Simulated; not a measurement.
# Gap against volume in antifluorite-type Na2S, size series (96 atoms)

The cell holds 96 atoms: 32 S and 64 Na. Its edges and angles: a = 13.138 Å, b = 13.137 Å, c = 13.137 Å, α = 90.0°, β = 90.0°, γ = 90.0°. It derives from Na2S (antifluorite-type), repeated 2×2×2. The starting structure: Antifluorite-type Na2S (a = 6.54 Å), 2 x 2 x 2 conventional cells; every coordinate displaced by a Gaussian of 0.03 Å.

Calculated with an electronic-structure code: Kohn-Sham DFT, PBE, PAW (set soft_2), plane waves; cutoff 420 eV, Γ point, fixed occupations. The relaxed cell was scaled evenly and the atoms were relaxed at each volume. The gap is that between the highest filled and the lowest empty Kohn-Sham level on the run's k-points.

```
volume (Å³/atom)  gap (eV)
          21.256               2.806
          22.200               2.652
          22.909                   ?
          23.617               2.444
          24.326               2.349
          25.034               2.260
```

Task: Fit a straight line in ln V to the rows given and interpolate to the withheld row.

**Working.**

A volume deformation potential makes the spacing linear in u = ln(V/V0), with V0 = 23.617 Å³ the relaxed volume; v is the spacing.

```
u = ln(V/V0)  v (eV)
   -0.105360  2.8058
  -0.0618761  2.6516
           0  2.4437
   0.0295590   2.349
   0.0582682  2.2599
```

With n = 5: mean u = -0.0158818, mean v = 2.502, Σ(u − ū)² = 0.017937, Σ(u − ū)(v − v̄) = -0.059894. Slope b = -0.059894 / 0.017937 = -3.3391; intercept a = v̄ − b ū = 2.4490.

At the withheld volume u = -0.03046, and v = a + b u.

Prediction at 22.909: 2.551 eV. The run gave 2.544 eV, so the fit is high by 0.0064 eV (0.25 % of the value).

The slope, -3.34 eV, says that the spacing narrows on expansion. Among the rows given, the largest miss of the fit is at 25.034, by 0.0055 eV (1.0 % of the range of the table).

Limits: The table spans 16 % in volume, wide for a linear law. Semilocal functionals tend to put gaps under measured ones. Only the Γ point is sampled. The mesh needn't hold the band edges.

Measured cost of this study's runs, whether or not they are used above (PBE, Na2S, 96 atoms, k-mesh 1×1×1, cutoff 420 eV), all on 4 threads of Arm Neoverse V2, shared host:

| run | runs | wall time |
| --- | --- | --- |
| SCF and DOS | 1 | 35 s |
| relaxation of atoms | 5 | 43 to 55 s each |

[Logs are printed without paths, hosts, clocks, repeated set-up lines and the standing remarks that a program may print on its own settings, such as how far it seeks lower states.]

[Hosts, paths, dates, database ids (printed as entryN), source tags and the programs' standing remarks are cut or masked in the printed files.]
